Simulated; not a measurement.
# LaN (model cell, started as zinc blende): heat capacity C_V against temperature, fitted and tested on a withheld row

System: LaN (model cell, started as zinc blende), 1 La and 1 N in the cell, space group F-43m. Cell as run: a = 3.893, b = 3.893, c = 3.893 Å, angles 60.0, 60.0, 60.0°, 2 atoms. From the study “LaN (model cell, started as zinc blende): phonons and vibrational spectra”.

Method: DFT LDA, scalar-relativistic, plane waves, PAW. Settings shared by all rows: cutoff 420 eV, 8×8×8 k-mesh, 4×4×4 q-mesh, fixed occupations. The program's warnings: phonon interpolation lacks quadrupole term. Without the field, the optical modes at Γ form one degenerate level at 357 cm⁻¹. With the macroscopic field of the longitudinal modes the top of the zone-centre spectrum lies at 525 cm⁻¹, against 357 cm⁻¹ without it. The tensors are the static, non-resonant ones, while 532 nm light (2.33 eV) lies above the computed gap. Spin-orbit coupling is left out, which can matter for the heavy elements here. The starting cell was built on a prototype and not taken from a measurement, so the phase need not exist.

Harmonic thermodynamic functions per atom, from the density of states. Interpolated from a 4×4×4 q mesh.

Computed values, one withheld:

```csv
temperature (K),heat capacity C_V (J/mol-atom/K)
0,0.00
50,6.02
100,11.65
200,18.43
300,21.42
400,22.80
500,?
600,23.93
700,24.19
800,24.36
900,24.48
1000,24.57
```

Choose a law, fit it, and give the withheld heat capacity C_V (temperature = 500 K).

**Law.** At high temperature the harmonic heat capacity approaches 3R as C_V = 3R (1 − Θ²/20T² + b/T⁴), a parabola in 1/T², with Θ the second-moment Debye temperature. Only rows above 0.85 × 3R are used. In symbols, C_V = c0 + c1 w + c2 w², w = 10⁴/T², with heat capacity C_V in J/mol-atom/K.

**Fit.** Least squares on 7 rows gives c0 = 24.9354, c1 = -37.5365 and c2 = 53.1391.

```csv
temperature (K),w,computed,fit,computed − fit
300,0.11111,21.42,21.421,-0.001
400,0.0625,22.80,22.797,0.003
600,0.027778,23.93,23.934,-0.004
700,0.020408,24.19,24.191,-0.001
800,0.015625,24.36,24.362,-0.002
900,0.012346,24.48,24.480,0.000
1000,0.01,24.57,24.565,0.005
```

The intercept, 24.94, stands against 3R = 24.94 J/(mol K). From the linear term, Θ = √(−20 × 10⁴ c1 / c0) = 549 K.

**Prediction.** At temperature = 500 K, w = 0.04, so the law predicts 23.519 J/mol-atom/K. The computed value is 23.52 J/mol-atom/K, within one unit of its last digit of the prediction. The row lies between fitted rows, so this is an interpolation. The miss is of the size of the rounding of the printed values.

Cost of the run (DFPT phonons and Raman tensors, LDA, LaN, 2 atoms, k-mesh 8×8×8, cutoff 420 eV, q-mesh 4×4×4): 4.7 min of wall time on 4 threads of Arm Neoverse V2, overloaded host.

[Logs are printed without paths, hosts, clocks, repeated set-up lines and the standing remarks that a program may print on its own settings, such as how far it seeks lower states.]

[Hosts, paths, dates, database ids (printed as entryN), source tags and the programs' standing remarks are cut or masked in the printed files.]
